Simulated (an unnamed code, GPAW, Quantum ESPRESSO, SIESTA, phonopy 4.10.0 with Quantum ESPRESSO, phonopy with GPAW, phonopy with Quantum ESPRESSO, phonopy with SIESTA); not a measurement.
## KHf3 (Fm-3m): frozen phonons in the unit cell

Is this structure of KHf3 (Fm-3m) stable at the zone centre, and do the programs agree?

Calculated with Quantum ESPRESSO 7.5; DFT LDA, scalar-relativistic, plane waves, JTH PAW pseudopotentials (first level).

The structure was built from a prototype and need not be the compound's stable phase.

## 1. The structure

The structure is cubic, space group Fm-3m (No. 225). The conventional cell has a = 8.110 Å, b = 8.110 Å, c = 8.110 Å, α = 90.00°, β = 90.00°, γ = 90.00°. Nearest to K lie 8 Hf at 3.51 Å. Hf has 8 Hf at 3.51 Å nearest. Hf has 4 Hf at 3.51 Å and 4 K at 3.51 Å nearest. Farther neighbours are not listed.

Structure file:

```cif
data_structure
_symmetry_space_group_name_H-M 'P 1'
_symmetry_Int_Tables_number 1
_cell_length_a 5.7345
_cell_length_b 5.7345
_cell_length_c 5.7345
_cell_angle_alpha 60.000
_cell_angle_beta 60.000
_cell_angle_gamma 60.000
_cell_volume 133.34
loop_
_atom_site_label
_atom_site_type_symbol
_atom_site_fract_x
_atom_site_fract_y
_atom_site_fract_z
_atom_site_occupancy
K1 K 0.00000 0.00000 0.00000 1
Hf2 Hf 0.50000 0.50000 0.50000 1
Hf3 Hf 0.75000 0.75000 0.75000 1
Hf4 Hf 0.25000 0.25000 0.25000 1
```

## 2. A first look

A cheap run with smearing and empty bands tells whether the crystal has a gap, which sets the smearing width and the k meshes later on.

This step: DFT LDA, scalar-relativistic, plane waves, PAW; PAW set soft_1 (unnamed code).

input.yaml

```yaml
crystal:
  lattice:
    - [-4.05490946, 0.0, 4.05490946]
    - [0.0, 4.05490946, 4.05490946]
    - [-4.05490946, 4.05490946, 0.0]
  atoms:
    - { symbol: K, position: [0.0, 0.0, 0.0] }
    - { symbol: Hf, position: [0.5, 0.5, 0.5] }
    - { symbol: Hf, position: [0.75, 0.75, 0.75] }
    - { symbol: Hf, position: [0.25, 0.25, 0.25] }
kpoints:
  mp_grid: { grid: [4, 4, 4] }
hamiltonian:
  xc: lda
  pseudopotentials: { kind: paw, paw: { folder: soft_1 }, xc_functional: pbe }
scf:
  occupations: { method: gaussian, width: 0.1 }
output:
  forces: true
  stress: true
  eigenvalues: true
```

Started as:

```
$ dft run input.yaml --threads 4 --pin off --max-ram 9216MiB --backend cpu --events-out ev --progress --plain --runs-dir out
```

Numbers of over 12 decimals in the logs are rounded to 6 here.

Output:

```text
Engine: dft, aarch64-unknown-linux-gnu
Pseudopotentials: kind: paw
Pseudopotential: K, paw, valence charge 9, recommended cutoff 420 eV (normal), soft_1/K.paw
Pseudopotential: Hf, paw, valence charge 26, recommended cutoff 420 eV (normal), soft_1/Hf.paw
Functional definition: SPW92
  exchange = slater_x
  correlation = pw_c
Crystal: 4 atoms, lattice volume = 133.344 Å³
Basis set: ecut = 420 eV, 2637 PW (Γ)
Bands: 53, of which v1, the nominal top of the filled ones, is band 44 counted from 1 (43 counted from 0)
Symmetry: 48 space group operations
Space group: Fm-3m (ITA 225), of the structure as read, at distance tolerance 5.1e-5 Å
k-points: 8 of 64
Non-local potential: K, projectors of the file, l = 0: 3, l = 1: 2, l = 2: 2
Non-local potential: Hf, projectors of the file, l = 0: 3, l = 1: 2, l = 2: 2, l = 3: 3
PAW form: soft (Blöchl's): semilocal exchange-correlation on the pseudo side does not see the compensation charge
[...]
Σ components = -47922.077170   (vs F -47922.077170, Δ=0.00e0)
--- Forces (eV/Å), atoms counted from 1 ---
  atom   1  K      0.00000000     0.00000000    -0.00000000
  atom   2  Hf    -0.00000000    -0.00000000     0.00000000
  atom   3  Hf    -0.00000000     0.00000000     0.00000000
  atom   4  Hf     0.00000000     0.00000000     0.00000000
  max |Σ_I F_I| component: 1.62e-17 eV/Å
--- Stress (GPa, compression-positive) ---
      -13.315134       0.000000      -0.000000
        0.000000     -13.315134       0.000000
       -0.000000       0.000000     -13.315134
  P = ⅓ Tr σ = -13.3151 GPa (-133.151 kbar)
--- Band table (eV; the first three rows and the last of 8) ---
  k-point 0: bands = [... 40 lower, 9.2237, 9.2237, 9.2237, 9.4299, 9.4299, 9.4299, 11.3182, 11.3182, ... 5 higher]
  k-point 1: bands = [... 40 lower, 8.7032, 8.7993, 9.3270, 9.3270, 9.4027, 9.4027, 10.9255, 10.9255, ... 5 higher]
  k-point 2: bands = [... 40 lower, 9.0648, 9.0648, 9.3053, 9.3053, 9.5802, 9.5802, 10.1103, 10.3305, ... 5 higher]
  k-point 7: bands = [... 40 lower, 8.4512, 9.4253, 9.4253, 9.6731, 9.9036, 9.9894, 10.2018, 10.2018, ... 5 higher]
[key lines of the parts left out:]
SCF converged after 10 iterations
Free energy (F): -47922.077170 eV
Fermi energy:    9.537957 eV
```

The job ended after 1.1 s (4 threads of Arm Neoverse V2, shared host; peak memory 0.43 GiB; 3.6 s of CPU time).

Worked out from the results:

```
pressure          : -13.32 GPa
volume per atom   : 33.34 Å³
gap on the k-mesh : 0 eV
```

No gap opens on this mesh, so smearing is kept; the start stands at -13 GPa.

## 3. Relaxing the cell, Quantum ESPRESSO LDA

A level has its own equilibrium cell, which is sought here; levels that aren't relaxed below take the first one's cell. Plane waves with JTH PAW potentials: the basis doesn't move with the atoms and converges with the cutoff.

This step: DFT LDA, scalar-relativistic, plane waves, JTH PAW pseudopotentials (Quantum ESPRESSO 7.5).

relax.py

```python
import os
import numpy as np
from ase.io import read, write
from ase.calculators.espresso import Espresso, EspressoProfile
from ase.constraints import FixSymmetry
from ase.optimize import BFGS
from ase.filters import FrechetCellFilter

def calculator(label):
    return Espresso(profile=EspressoProfile(command='mpirun -n 4 pw.x -nk 4', pseudo_dir=os.path.abspath('pseudo')), directory=label,
                    pseudopotentials={'K': 'K.upf', 'Hf': 'Hf.upf'}, kpts=(10, 10, 10),
                    input_data=dict(ecutwfc=54.0, ecutrho=270.0, occupations='smearing', smearing='fd', degauss=0.00735, conv_thr=1e-10,
                                    mixing_beta=0.7, electron_maxstep=200, tprnfor=True, tstress=True, disk_io='none'))

atoms = read('POSCAR')
atoms.set_constraint(FixSymmetry(atoms, symprec=1e-3))
atoms.calc = calculator('relax')
opt = BFGS(FrechetCellFilter(atoms), trajectory='relax.traj')
if not opt.run(fmax=0.002, steps=80):
    raise RuntimeError('relaxation not converged')
print('cell', atoms.cell.cellpar().round(4), 'volume per atom', round(atoms.get_volume() / len(atoms), 4))
```

POSCAR

```
K  Hf
 1.0000000000000000
    -4.0549094600000002    0.0000000000000000    4.0549094600000002
     0.0000000000000000    4.0549094600000002    4.0549094600000002
    -4.0549094600000002    4.0549094600000002    0.0000000000000000
 K   Hf 
   1   3
Direct
 -0.0000000000000000  0.0000000000000000 -0.0000000000000000
  0.5000000000000000  0.5000000000000000  0.5000000000000000
  0.7500000000000000  0.7500000000000000  0.7499999999999999
  0.2500000000000000  0.2500000000000000  0.2500000000000000
```

Started as:

```
$ python relax.py
```

Output:

```text
[clock times left out]
Step          Energy          fmax
BFGS:    0   -29171.668156        2.706609
BFGS:    1   -29171.973783        2.566866
BFGS:    2   -29173.256487        1.664279
BFGS:    3   -29173.906954        0.459343
BFGS:    4   -29173.950428        0.080901
BFGS:    5   -29173.951854        0.002770
BFGS:    6   -29173.951855        0.000000
cell [ 5.0558  5.0558  5.0558 60.     60.     60.    ] volume per atom 22.8451
```

Step by step:

```csv
step,energy less that of the first step (eV),volume (Å³)
1,0.0000,133.34
2,-0.3056,129.53
3,-1.5883,111.49
4,-2.2388,95.96
5,-2.2823,90.63
6,-2.2837,91.41
7,-2.2837,91.38
```

```csv
"conventional cell, symmetrised",before,after,change
a (Å),8.110,7.150,-11.8 %
b (Å),8.110,7.150,-11.8 %
c (Å),8.110,7.150,-11.8 %
volume (Å³/atom),33.34,22.85,-31.5 %
```

Final coordinates:

```
CELL_PARAMETERS angstrom
-3.57498 0.00000 3.57498
0.00000 3.57498 3.57498
-3.57498 3.57498 0.00000
ATOMIC_POSITIONS crystal
K 0.00000 0.00000 0.00000
Hf 0.50000 0.50000 0.50000
Hf 0.75000 0.75000 0.75000
Hf 0.25000 0.25000 0.25000
```

Numbers from this step:

```
volume per atom : 22.85 Å³
```

The cutoff is raised for this step, since the stress converges more slowly than the forces and a low one would shrink the cell.

## 4. Displaced cells, Quantum ESPRESSO LDA (own cell)

At the zone centre all cells move alike, so single atoms of the unit cell are moved, by 0.01 Å along the few directions that symmetry leaves unlike.

forces.py

```python
import os
import numpy as np
from ase.io import read, write
from ase.calculators.espresso import Espresso, EspressoProfile
from glob import glob

def calculator(label):
    return Espresso(profile=EspressoProfile(command='mpirun -n 4 pw.x -nk 4', pseudo_dir=os.path.abspath('pseudo')), directory=label,
                    pseudopotentials={'K': 'K.upf', 'Hf': 'Hf.upf'}, kpts=(10, 10, 10),
                    input_data=dict(ecutwfc=40.0, ecutrho=200.0, occupations='smearing', smearing='fd', degauss=0.00735, conv_thr=1e-10,
                                    mixing_beta=0.7, electron_maxstep=200, tprnfor=True, tstress=False, disk_io='none'))

forces = []
for name in sorted(glob('POSCAR-*')):
    atoms = read(name, format='vasp')
    atoms.calc = calculator(name.replace('POSCAR', 'disp'))
    forces.append(atoms.get_forces())
    print(name, 'energy', round(atoms.get_potential_energy(), 6), 'eV  largest force', round(float(abs(forces[-1]).max()), 5), 'eV/A', flush=True)
np.save('forces.npy', np.array(forces))
```

POSCAR

```
K  Hf
 1.0000000000000000
    -3.5749844999999985    0.0000000000000000    3.5749844999999989
     0.0000000000000000    3.5749844999999985    3.5749844999999985
    -3.5749844999999985    3.5749844999999985    0.0000000000000000
 K   Hf 
   1   3
Direct
  0.0000000000000000  0.0000000000000000 -0.0000000000000000
  0.5000000000000000  0.4999999999999999  0.5000000000000001
  0.7500000000000001  0.7500000000000000  0.7500000000000000
  0.2500000000000000  0.2500000000000000  0.2500000000000001
```

displace.py

```python
import phonopy
from phonopy.interface.calculator import read_crystal_structure, write_supercells_with_displacements

cell, info = read_crystal_structure('POSCAR', interface_mode='vasp')
ph = phonopy.Phonopy(cell, supercell_matrix=[1, 1, 1], primitive_matrix='P')
ph.generate_displacements(distance=0.01)
write_supercells_with_displacements('vasp', ph.supercell, ph.supercells_with_displacements)
ph.save('phonopy_disp.yaml')
print(len(ph.supercells_with_displacements), 'displaced supercells of', len(ph.supercell), 'atoms')
```

Started as:

```
$ python displace.py
$ python forces.py
```

Output:

```text
POSCAR-001 energy -29173.903376 eV  largest force 0.02831 eV/A
POSCAR-002 energy -29173.903326 eV  largest force 0.03538 eV/A
POSCAR-003 energy -29173.903445 eV  largest force 0.01843 eV/A
```

The largest force components lie between 0.018 and 0.035 eV/Å. The forces are taken at 40 Ry, well under the cutoff of the relaxation, so they carry a larger basis error.

## 5. From forces to phonons, Quantum ESPRESSO LDA (own cell)

Forces over shifts give the constants, symmetry fills in the rest, and the drift of the forces is removed so that the acoustic modes vanish at Γ.

phonons.py

```python
import numpy as np
import phonopy

ph = phonopy.load('phonopy_disp.yaml', produce_fc=False, is_nac=False)
f = np.load('forces.npy')
ph.forces = f - f.mean(axis=1, keepdims=True)
ph.produce_force_constants()
ph.symmetrize_force_constants()
ph.run_qpoints([[0, 0, 0]])
print('THz', np.round(ph.qpoints.frequencies[0], 3))
ph.set_irreps([0, 0, 0], degeneracy_tolerance=0.05)
ph.show_irreps()
```

Started as:

```
$ python phonons.py
```

Output:

```text
THz [-0.    -0.     0.     1.078  1.078  1.078  3.137  3.137  3.137  5.292
  5.292  5.292]

-------------------------------
  Irreducible representations
-------------------------------
q-point: [0. 0. 0.]
Point group: m-3m
Point group at q-point: m-3m

Original rotation matrices:

     1         2         3         4         5         6
 --------  --------  --------  --------  --------  --------
  1  0  0  -1  0  0   1  1  1  -1 -1 -1   0  1  0   0 -1  0
  0  1  0   0 -1  0   0  0 -1   0  0  1   1  0  0  -1  0  0
  0  0  1   0  0 -1  -1  0  0   1  0  0  -1 -1 -1   1  1  1

     7         8         9        10        11        12
 --------  --------  --------  --------  --------  --------
  0  0 -1   0  0  1   0  0  1   0  0 -1  -1  0  0   1  0  0
  1  1  1  -1 -1 -1  -1 -1 -1   1  1  1   0 -1  0   0  1  0
  0 -1  0   0  1  0   1  0  0  -1  0  0   1  1  1  -1 -1 -1

    13        14        15        16        17        18
 --------  --------  --------  --------  --------  --------
 -1 -1 -1   1  1  1   0 -1  0   0  1  0   0  0  1   0  0 -1
  0  0  1   0  0 -1  -1  0  0   1  0  0   0  1  0   0 -1  0
  0  1  0   0 -1  0   0  0 -1   0  0  1  -1 -1 -1   1  1  1

    19        20        21        22        23        24
 --------  --------  --------  --------  --------  --------
 -1  0  0   1  0  0  -1 -1 -1   1  1  1   0 -1  0   0  1  0
  0  0 -1   0  0  1   1  0  0  -1  0  0   1  1  1  -1 -1 -1
  0 -1  0   0  1  0   0  0  1   0  0 -1  -1  0  0   1  0  0

    25        26        27        28        29        30
 --------  --------  --------  --------  --------  --------
  1  0  0  -1  0  0   1  1  1  -1 -1 -1   0  1  0   0 -1  0
 -1 -1 -1   1  1  1   0 -1  0   0  1  0   0  0  1   0  0 -1
  0  1  0   0 -1  0   0  0 -1   0  0  1   1  0  0  -1  0  0

    31        32        33        34        35        36
 --------  --------  --------  --------  --------  --------
  0  0 -1   0  0  1  -1 -1 -1   1  1  1   0 -1  0   0  1  0
[...]
37        38        39        40        41        42
 --------  --------  --------  --------  --------  --------
[...]
43        44        45        46        47        48
 --------  --------  --------  --------  --------  --------
[...]
Transformation matrix:

-0.500  0.000 -0.500
 0.000  0.500  0.500
 0.500  0.500  0.000

Rotation matrices after transformation matrix:

     E         i        C4        S4       C4^2       sgh
 --------  --------  --------  --------  --------  --------
[...]
C4        S4       C4^2       sgh       C2        sgd
 --------  --------  --------  --------  --------  --------
[...]
C4^2       sgh       C2        sgd       C3        S6
 --------  --------  --------  --------  --------  --------
[...]
C2        sgd       C3        S6        C4        S4
 --------  --------  --------  --------  --------  --------
[...]
C3        S6        C2        sgd       C3        S6
 --------  --------  --------  --------  --------  --------
[...]
C4        S4        C3        S6        C4        S4
 --------  --------  --------  --------  --------  --------
[...]
0  1  0   0 -1  0   0  0  1   0  0 -1   0  0  1   0  0 -1
  1  0  0  -1  0  0   1  0  0  -1  0  0   0 -1  0   0  1  0

    C3        S6        C2        sgd       C3        S6
 --------  --------  --------  --------  --------  --------
  0 -1  0   0  1  0  -1  0  0   1  0  0   0 -1  0   0  1  0
  0  0  1   0  0 -1   0  0  1   0  0 -1   0  0 -1   0  0  1
 -1  0  0   1  0  0   0  1  0   0 -1  0   1  0  0  -1  0  0

    C2        sgd       C3        S6        C4        S4
 --------  --------  --------  --------  --------  --------
 -1  0  0   1  0  0   0  1  0   0 -1  0   1  0  0  -1  0  0
  0  0 -1   0  0  1   0  0 -1   0  0  1   0  0 -1   0  0  1
  0 -1  0   0  1  0  -1  0  0   1  0  0   0  1  0   0 -1  0

Character table:

  1 (  -0.000): T1u
    ( 3,   0.0) ( 3, 180.0) ( 1,   0.0) ( 1, 180.0) ( 1, 180.0) ( 1,   0.0)
    ( 1,   0.0) ( 1, 180.0) ( 1, 180.0) ( 1,   0.0) ( 1, 180.0) ( 1,   0.0)
    ( 1, 180.0) ( 1,   0.0) ( 1, 180.0) ( 1,   0.0) ( 0,   0.0) ( 0,   0.0)
    ( 1, 180.0) ( 1,   0.0) ( 0,   0.0) ( 0,   0.0) ( 1,   0.0) ( 1, 180.0)
    ( 0,   0.0) ( 0,   0.0) ( 1, 180.0) ( 1,   0.0) ( 0,   0.0) ( 0,   0.0)
    ( 1,   0.0) ( 1, 180.0) ( 0,   0.0) ( 0,   0.0) ( 1,   0.0) ( 1, 180.0)
    ( 0,   0.0) ( 0,   0.0) ( 1, 180.0) ( 1,   0.0) ( 0,   0.0) ( 0,   0.0)
    ( 1, 180.0) ( 1,   0.0) ( 0,   0.0) ( 0,   0.0) ( 1,   0.0) ( 1, 180.0)

  4 (   1.078): T2g
    ( 3,   0.0) ( 3,   0.0) ( 1, 180.0) ( 1, 180.0) ( 1, 180.0) ( 1, 180.0)
    ( 1, 180.0) ( 1, 180.0) ( 1, 180.0) ( 1, 180.0) ( 1,   0.0) ( 1,   0.0)
    ( 1, 180.0) ( 1, 180.0) ( 1,   0.0) ( 1,   0.0) ( 0,   0.0) ( 0,   0.0)
    ( 1,   0.0) ( 1,   0.0) ( 0,   0.0) ( 0,   0.0) ( 1, 180.0) ( 1, 180.0)
    ( 0,   0.0) ( 0,   0.0) ( 1,   0.0) ( 1,   0.0) ( 0,   0.0) ( 0,   0.0)
    ( 1, 180.0) ( 1, 180.0) ( 0,   0.0) ( 0,   0.0) ( 1, 180.0) ( 1, 180.0)
    ( 0,   0.0) ( 0,   0.0) ( 1,   0.0) ( 1,   0.0) ( 0,   0.0) ( 0,   0.0)
    ( 1,   0.0) ( 1,   0.0) ( 0,   0.0) ( 0,   0.0) ( 1, 180.0) ( 1, 180.0)

  7 (   3.137): T1u
[...]
10 (   5.292): T1u
    ( 3,   0.0) ( 3, 180.0) ( 1,   0.0) ( 1, 180.0) ( 1, 180.0) ( 1,   0.0)
    ( 1,   0.0) ( 1, 180.0) ( 1, 180.0) ( 1,   0.0) ( 1, 180.0) ( 1,   0.0)
    ( 1, 180.0) ( 1,   0.0) ( 1, 180.0) ( 1,   0.0) ( 0,   0.0) ( 0,   0.0)
    ( 1, 180.0) ( 1,   0.0) ( 0,   0.0) ( 0,   0.0) ( 1,   0.0) ( 1, 180.0)
    ( 0,   0.0) ( 0,   0.0) ( 1, 180.0) ( 1,   0.0) ( 0,   0.0) ( 0,   0.0)
    ( 1,   0.0) ( 1, 180.0) ( 0,   0.0) ( 0,   0.0) ( 1,   0.0) ( 1, 180.0)
    ( 0,   0.0) ( 0,   0.0) ( 1, 180.0) ( 1,   0.0) ( 0,   0.0) ( 0,   0.0)
    ( 1, 180.0) ( 1,   0.0) ( 0,   0.0) ( 0,   0.0) ( 1,   0.0) ( 1, 180.0)
```

Worked out from the results:

| Item | Value |
| --- | --- |
| highest optical zone-centre mode (no LO-TO term) | 176.5 cm⁻¹ |
| lowest optical zone-centre mode | 35.96 cm⁻¹ |

No LO-TO term; unit eigenvectors of the mass-weighted matrix. Modes at Γ, with each element's share of the kinetic energy:

```csv
mode,frequency (cm⁻¹),symmetry,K %,Hf %
1,0.0,T1u,7,93
2,0.0,T1u,7,93
3,0.0,T1u,7,93
4,36.0,T2g,0,100
5,36.0,T2g,0,100
6,36.0,T2g,0,100
7,104.6,T1u,6,94
8,104.6,T1u,6,94
9,104.6,T1u,6,94
10,176.5,T1u,87,13
11,176.5,T1u,87,13
12,176.5,T1u,87,13
```

Displacements in mode 4 (36.0 cm⁻¹), the largest set to 1:
```
K1   0.00  0.00  0.00
Hf2  0.00  0.00  0.00
Hf3 -0.07  0.23 -1.00
Hf4  0.07 -0.23  1.00
```

Displacements in mode 12 (176.5 cm⁻¹), the largest set to 1:
```
K1   0.00 -0.11  1.00
Hf2  0.00  0.00  0.03
Hf3  0.00  0.01 -0.12
Hf4  0.00  0.01 -0.12
```

The lowest optical mode at Γ lies at 36 cm⁻¹.

## 6. Relaxing the cell, GPAW LDA

A level has its own equilibrium cell, which is sought here; levels that aren't relaxed below take the first one's cell. Plane waves don't move with the atoms and converge with the cutoff; the PAW setups add fixed atomic parts.

This step: DFT LDA, scalar-relativistic, plane waves, GPAW PAW setups (GPAW 26.7.0).

relax.py

```python
import os
import numpy as np
from ase.io import read, write
from gpaw import GPAW, PW, FermiDirac
from ase.constraints import FixSymmetry
from ase.optimize import BFGS
from ase.filters import FrechetCellFilter

def calculator(label):
    return GPAW(mode=PW(650), xc='LDA', kpts={'size': (10, 10, 10), 'gamma': True}, occupations=FermiDirac(0.1),
                convergence={'forces': 1e-4, 'density': 1e-7}, maxiter=200, txt=label + '.txt')

atoms = read('POSCAR')
atoms.set_constraint(FixSymmetry(atoms, symprec=1e-3))
atoms.calc = calculator('relax')
opt = BFGS(FrechetCellFilter(atoms), trajectory='relax.traj')
if not opt.run(fmax=0.002, steps=80):
    raise RuntimeError('relaxation not converged')
print('cell', atoms.cell.cellpar().round(4), 'volume per atom', round(atoms.get_volume() / len(atoms), 4))
```

POSCAR is that of step 4.

Started as:

```
$ mpirun -n 4 gpaw python relax.py
```

Output:

```text
[clock times left out]
Step          Energy          fmax
BFGS:    0      -22.183260        0.008261
BFGS:    1      -22.183262        0.007394
BFGS:    2      -22.183276        0.000014
cell [ 5.0572  5.0572  5.0572 60.     60.     60.    ] volume per atom 22.8644
cell [ 5.0572  5.0572  5.0572 60.     60.     60.    ] volume per atom 22.8644
cell [ 5.0572  5.0572  5.0572 60.     60.     60.    ] volume per atom 22.8644
cell [ 5.0572  5.0572  5.0572 60.     60.     60.    ] volume per atom 22.8644
```

Little changed from the start: no atom moved by 0.005 Å and no cell edge by 0.1 %.

Worked out from the results:

```yaml
volume_per_atom: 22.86 Å³
```

Its volume is 0.1 % above that of the first level. The cutoff is raised for this step, since the stress converges more slowly than the forces and a low one would shrink the cell.

## 7. Displaced cells, GPAW LDA (own cell)

forces.py

```python
import os
import numpy as np
from ase.io import read, write
from gpaw import GPAW, PW, FermiDirac
from glob import glob
from ase.parallel import parprint, world

def calculator(label):
    return GPAW(mode=PW(500), xc='LDA', kpts={'size': (10, 10, 10), 'gamma': True}, occupations=FermiDirac(0.1),
                convergence={'forces': 1e-4, 'density': 1e-7}, maxiter=200, txt=label + '.txt')

forces = []
for name in sorted(glob('POSCAR-*')):
    atoms = read(name, format='vasp')
    atoms.calc = calculator(name.replace('POSCAR', 'disp'))
    forces.append(atoms.get_forces())
    parprint(name, 'energy', round(atoms.get_potential_energy(), 6), 'eV  largest force', round(float(abs(forces[-1]).max()), 5), 'eV/A', flush=True)
if world.rank == 0:
    np.save('forces.npy', np.array(forces))
```

POSCAR

```
K  Hf
 1.0000000000000000
    -3.5759899999999996    0.0000000000000000    3.5759900000000000
     0.0000000000000000    3.5759899999999991    3.5759900000000000
    -3.5759900000000000    3.5759900000000000    0.0000000000000000
 K   Hf 
   1   3
Direct
  0.0000000000000000  0.0000000000000000 -0.0000000000000000
  0.4999999999999999  0.5000000000000000  0.5000000000000000
  0.7499999999999997  0.7500000000000002  0.7500000000000000
  0.2500000000000000  0.2500000000000000  0.2500000000000000
```

displace.py is that of step 4.

Started as:

```
$ python displace.py
$ mpirun -n 4 gpaw python forces.py
```

Output:

```text
POSCAR-001 energy -22.048216 eV  largest force 0.02822 eV/A
POSCAR-002 energy -22.04816 eV  largest force 0.03544 eV/A
POSCAR-003 energy -22.04829 eV  largest force 0.0187 eV/A
```

Numbers from this step:

```yaml
net_force_left_over_by_displaced_cell: 0, 0, 0 eV/Å
```

The largest force components lie between 0.019 and 0.035 eV/Å.

(Part 1 of 3 ends here.)

[Host names and launcher messages were left out of these logs when they were recorded.]

[Logs are printed without paths, hosts, clocks, repeated set-up lines and the standing remarks that a program may print on its own settings, such as how far it seeks lower states.]

[Hosts, paths, dates, database ids (printed as entryN), source tags and the programs' standing remarks are cut or masked in the printed files.]
